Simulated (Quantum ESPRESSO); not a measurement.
# Magnetic state of FeS2 (Marcasite) from several starts

Wanted: the moments of FeS2 (Marcasite) and the energy of each order that was tried.

Main program and level: Quantum ESPRESSO 7.5; PBE; plane waves with GBRV 1.5 PBE potentials, no spin-orbit coupling.

The database entry behind the starting cell differs from later determinations by our own check (an axis about 0.6 % short against later determinations), so it need not match the best structure at ambient conditions.

### 1. The structure

Symmetry: Pnnm, No. 58, orthorhombic system. Conventional cell: a = 4.440 Å, b = 5.390 Å, c = 3.370 Å, α = 90.00°, β = 90.00°, γ = 90.00°. Nearest to Fe lie 6 S at 2.21 to 2.24 Å. Nearest to S lie 3 Fe at 2.21 to 2.24 Å and 1 S at 2.25 Å. Farther neighbours and most contacts between anions are not listed.

As a file:

```cif
data_structure
_symmetry_space_group_name_H-M 'P 1'
_symmetry_Int_Tables_number 1
_cell_length_a 4.4400
_cell_length_b 5.3900
_cell_length_c 3.3700
_cell_angle_alpha 90.000
_cell_angle_beta 90.000
_cell_angle_gamma 90.000
_cell_volume 80.65
loop_
_atom_site_label
_atom_site_type_symbol
_atom_site_fract_x
_atom_site_fract_y
_atom_site_fract_z
_atom_site_occupancy
Fe1 Fe 0.00000 0.00000 0.00000 1
Fe2 Fe 0.50000 0.50000 0.50000 1
S3 S 0.20300 0.37500 0.00000 1
S4 S 0.29700 0.87500 0.50000 1
S5 S 0.79700 0.62500 0.00000 1
S6 S 0.70300 0.12500 0.50000 1
```

The cell comes from the Crystallography Open Database.

### 2. Run 1, typed as ferro ++

The signs are those of the starting moments on the seeded atoms, the atoms that are given a moment.

Input file pw.in:

```
&CONTROL
  calculation = 'scf'
  prefix = 'pwscf'
  outdir = './tmp'
  pseudo_dir = './pseudo'
  disk_io = 'nowf'
/
&SYSTEM
  ibrav = 0
  nat = 6
  ntyp = 2
  ecutwfc = 40
  ecutrho = 280
  nbnd = 42
  occupations = 'smearing'
  smearing = 'fd'
  degauss = 0.00367493
  nspin = 2
  starting_magnetization(1) = 0.25
  starting_magnetization(2) = 0
/
&ELECTRONS
  conv_thr = 1.2d-08
  electron_maxstep = 150
  mixing_beta = 0.3
/
ATOMIC_SPECIES
Fe     55.8450 fe_pbe_v1.5.uspp.F.UPF
S      32.0600 s_pbe_v1.4.uspp.F.UPF
CELL_PARAMETERS angstrom
   4.4400000000    0.0000000000    0.0000000000
   0.0000000000    5.3900000000    0.0000000000
   0.0000000000    0.0000000000    3.3700000000
ATOMIC_POSITIONS crystal
Fe      0.0000000000    0.0000000000    0.0000000000
Fe      0.5000000000    0.5000000000    0.5000000000
S       0.2030000000    0.3750000000    0.0000000000
S       0.2970000000    0.8750000000    0.5000000000
S       0.7970000000    0.6250000000    0.0000000000
S       0.7030000000    0.1250000000    0.5000000000
K_POINTS automatic
6 6 6 0 0 0
```

Command:

```console
OMP_NUM_THREADS=1 mpirun -n 2 pw.x -nk 2 -in pw.in > pw.out
```

The log of the run:

```text
Program PWSCF v.7.5 starts

     Message from routine setup:
     using ibrav=0 with symmetry is DISCOURAGED, use correct ibrav instead

     K-points division:     npool     =       2
     Subspace diagonalization in iterative solution of the eigenvalue problem:

     G-vector sticks info
     --------------------
     sticks:   dense  smooth     PW     G-vecs:    dense   smooth      PW
     Sum        1915    1089    337                42943    18597    3167

     Using Slab Decomposition

     bravais-lattice index     =            0
     lattice parameter (alat)  =       8.3904  a.u.
     unit-cell volume          =     544.2497 (a.u.)^3
     number of atoms/cell      =            6
     number of atomic types    =            2
     number of electrons       =        56.00
     number of Kohn-Sham states=           42
     kinetic-energy cutoff     =      40.0000  Ry
     charge density cutoff     =     280.0000  Ry
     scf convergence threshold =      1.2E-08
     mixing beta               =       0.3000
     number of iterations used =            8  plain     mixing
     Exchange-correlation=  SLA  PW   PBX  PBC
                           (   1   4   3   4   0   0   0)

     celldm(1)=   8.390384  celldm(2)=   0.000000  celldm(3)=   0.000000
     celldm(4)=   0.000000  celldm(5)=   0.000000  celldm(6)=   0.000000

     crystal axes: (cart. coord. in units of alat)
               a(1) = (   1.000000   0.000000   0.000000 )
               a(2) = (   0.000000   1.213964   0.000000 )
               a(3) = (   0.000000   0.000000   0.759009 )

     reciprocal axes: (cart. coord. in units 2 pi/alat)
               b(1) = (  1.000000  0.000000  0.000000 )
               b(2) = (  0.000000  0.823748  0.000000 )
               b(3) = (  0.000000  0.000000  1.317507 )

     PseudoPot. # 1 for Fe read from file:
     fe_pbe_v1.5.uspp.F.UPF
     Pseudo is Ultrasoft + core correction, Zval = 16.0
     Generated by new atomic code, or converted to UPF format
     Using radial grid of  861 points,  6 beta functions with:
                l(1) =   0
                l(2) =   0
                l(3) =   1
                l(4) =   1
                l(5) =   2
                l(6) =   2
     Q(r) pseudized with  8 coefficients,  rinner =    1.000   1.000   1.000
                                                       1.000   1.000

     PseudoPot. # 2 for S  read from file:
     s_pbe_v1.4.uspp.F.UPF
     Pseudo is Ultrasoft + core correction, Zval =  6.0
     Generated by new atomic code, or converted to UPF format
     Using radial grid of  907 points,  6 beta functions with:
                l(1) =   0
                l(2) =   0
                l(3) =   1
                l(4) =   1
                l(5) =   2
                l(6) =   2
     Q(r) pseudized with  8 coefficients,  rinner =    1.300   1.300   1.300
                                                       1.300   1.300

     atomic species   valence    mass     pseudopotential
     Fe               16.00    55.84500     Fe( 1.00)
     S                 6.00    32.06000     S ( 1.00)

     Starting magnetic structure
     atomic species   magnetization
     Fe              0.250
     S               0.000

      8 Sym. Ops., with inversion, found ( 4 have fractional translation)

   Cartesian axes

     site n.     atom                  positions (alat units)
         1        Fe     tau(   1) = (   0.0000000   0.0000000   0.0000000  )
         2        Fe     tau(   2) = (   0.5000000   0.6069820   0.3795045  )
         3        S      tau(   3) = (   0.2030000   0.4552365   0.0000000  )
         4        S      tau(   4) = (   0.2970000   1.0622185   0.3795045  )
         5        S      tau(   5) = (   0.7970000   0.7587275   0.0000000  )
         6        S      tau(   6) = (   0.7030000   0.1517455   0.3795045  )

     number of k points=    64  Fermi-Dirac smearing, width (Ry)=  0.0037
                       cart. coord. in units 2pi/alat
        k(    1) = (   0.0000000   0.0000000   0.0000000), wk =   0.0046296
        k(    2) = (   0.0000000   0.0000000   0.2195846), wk =   0.0092593
        k(    3) = (   0.0000000   0.0000000   0.4391691), wk =   0.0092593
        k(    4) = (   0.0000000   0.0000000  -0.6587537), wk =   0.0046296
        k(    5) = (   0.0000000   0.1372913   0.0000000), wk =   0.0092593
        [... 59 further k-points ...]

     Dense  grid:    42943 G-vectors     FFT dimensions: (  48,  60,  36)

     Smooth grid:    18597 G-vectors     FFT dimensions: (  36,  48,  30)

     Check: negative core charge=   -0.000025
     Generating pointlists ...
     new r_m :   0.2056 (alat units)  1.7251 (a.u.) for type    1
     new r_m :   0.2056 (alat units)  1.7251 (a.u.) for type    2

     Initial potential from superposition of free atoms

     starting charge      53.9998, renormalised to      56.0000
     Starting wfcs are   42 randomized atomic wfcs

     Self-consistent Calculation

     iteration #  1     ecut=    40.00 Ry     beta= 0.30
     Davidson diagonalization with overlap
     ethr =  1.00E-02,  avg # of iterations =  6.0

     total energy              =    -597.06171184 Ry
     estimated scf accuracy    <       0.61799286 Ry

     total magnetization       =     3.45 Bohr mag/cell
     absolute magnetization    =     4.98 Bohr mag/cell

     iteration #  2     ecut=    40.00 Ry     beta= 0.30
     Davidson diagonalization with overlap
     ethr =  1.10E-03,  avg # of iterations =  2.0

     total energy              =    -597.09863634 Ry
     estimated scf accuracy    <       0.69809422 Ry

     total magnetization       =     2.40 Bohr mag/cell
     absolute magnetization    =     3.92 Bohr mag/cell

     iteration #  3     ecut=    40.00 Ry     beta= 0.30
     Davidson diagonalization with overlap
     ethr =  1.10E-03,  avg # of iterations =  1.2

     total energy              =    -597.17880402 Ry
     estimated scf accuracy    <       0.18889688 Ry

     total magnetization       =     2.80 Bohr mag/cell
     absolute magnetization    =     4.31 Bohr mag/cell

     [... further iterations left out ...]

     iteration # 13     ecut=    40.00 Ry     beta= 0.30
     Davidson diagonalization with overlap
     ethr =  2.34E-08,  avg # of iterations =  1.9

     total energy              =    -597.31588765 Ry
     estimated scf accuracy    <       0.00000413 Ry

     total magnetization       =     0.00 Bohr mag/cell
     absolute magnetization    =     0.01 Bohr mag/cell

     iteration # 14     ecut=    40.00 Ry     beta= 0.30
     Davidson diagonalization with overlap
     ethr =  7.38E-09,  avg # of iterations =  2.3

     total energy              =    -597.31588997 Ry
     estimated scf accuracy    <       0.00000063 Ry

     total magnetization       =    -0.00 Bohr mag/cell
     absolute magnetization    =     0.00 Bohr mag/cell

     iteration # 15     ecut=    40.00 Ry     beta= 0.30
     Davidson diagonalization with overlap
     ethr =  1.13E-09,  avg # of iterations =  3.7

     total energy              =    -597.31589025 Ry
     estimated scf accuracy    <       0.00000003 Ry

     total magnetization       =     0.00 Bohr mag/cell
     absolute magnetization    =     0.00 Bohr mag/cell

     iteration # 16     ecut=    40.00 Ry     beta= 0.30
     Davidson diagonalization with overlap
     ethr =  4.99E-11,  avg # of iterations =  4.4

     Magnetic moment per site  (integrated on atomic sphere of radius R)
     atom   1 (R=0.206)  charge= 13.9401  magn=  0.0000
     atom   2 (R=0.206)  charge= 13.9401  magn=  0.0000
     atom   3 (R=0.206)  charge=  3.5656  magn= -0.0000
     atom   4 (R=0.206)  charge=  3.5656  magn= -0.0000
     atom   5 (R=0.206)  charge=  3.5656  magn= -0.0000
     atom   6 (R=0.206)  charge=  3.5656  magn= -0.0000

     End of self-consistent calculation

     Number of k-points >= 100: set verbosity='high' to print the bands.

     the Fermi energy is    13.0872 ev

!    total energy              =    -597.31589035 Ry
     estimated scf accuracy    <          1.2E-09 Ry
     smearing contrib. (-TS)   =      -0.00000100 Ry
     internal energy E=F+TS    =    -597.31588935 Ry

     The total energy is F=E-TS. E is the sum of the following terms:
     one-electron contribution =    -337.32462681 Ry
     hartree contribution      =     198.47783897 Ry
     xc contribution           =     -92.50884751 Ry
     ewald contribution        =    -365.96025400 Ry

     total magnetization       =    -0.00 Bohr mag/cell
     absolute magnetization    =     0.00 Bohr mag/cell

     convergence has been achieved in  16 iterations

=------------------------------------------------------------------------------=
   JOB DONE.
=------------------------------------------------------------------------------=
```

It took 5.4 min on 2 MPI ranks of Arm Neoverse N1, shared host; peak memory 0.47 GiB.

The spin moment in the atom's sphere vanishes on all atoms.

Numbers from this step:

| Property | Result |
| --- | --- |
| smearing term TS | 1.36e-5 eV |
| magnetization | 0 μB |
| absolute magnetization | 0 μB |
| final state | non-magnetic |

Valence density in the ab plane at fractional z = 0.000, with atoms of Fe and S within 0.2 Å of it. It is the smooth field of the valence electrons, not physical close to the nuclei.

Ten steps, logarithmic in the rise over the least value, from '_' (0 e/Å³) to '@' (21 e/Å³), each cell a mean:
```
@@%%==..____________..::**@@
**++::..____________..::--++
::::..____________..::::::::
::..____________..::--------
::..____________::----------
::..__________..::----------
::::............::----------
--------::::....::----------
------------::......::::::::
------------::..____......::
------------..____________..
::--------::..____________..
::------::..____________....
==--::::..____________..::==
%%##--..____________..::++%%
@@@@++::____________..--##@@
```
Columns run along a (4.4 Å), rows up along b (5.4 Å). Atoms in or near the plane, at fractional coordinates: Fe at (0.00, 0.00), S at (0.20, 0.38), S at (0.80, 0.62).

[end of part 1 of 2]

[Logs and program files are shortened in this print: banners, set-up blocks, solver, clock and traceback lines can be left out without a mark of their own.]

[Logs are printed without paths, hosts, clocks, repeated set-up lines and the standing remarks that a program may print on its own settings, such as how far it seeks lower states.]

[Hosts, paths, dates, database ids (printed as entryN), source tags and the programs' standing remarks are cut or masked in the printed files.]

[Where a cell is said to come from a database of computed structures, the database is the Materials Project.]
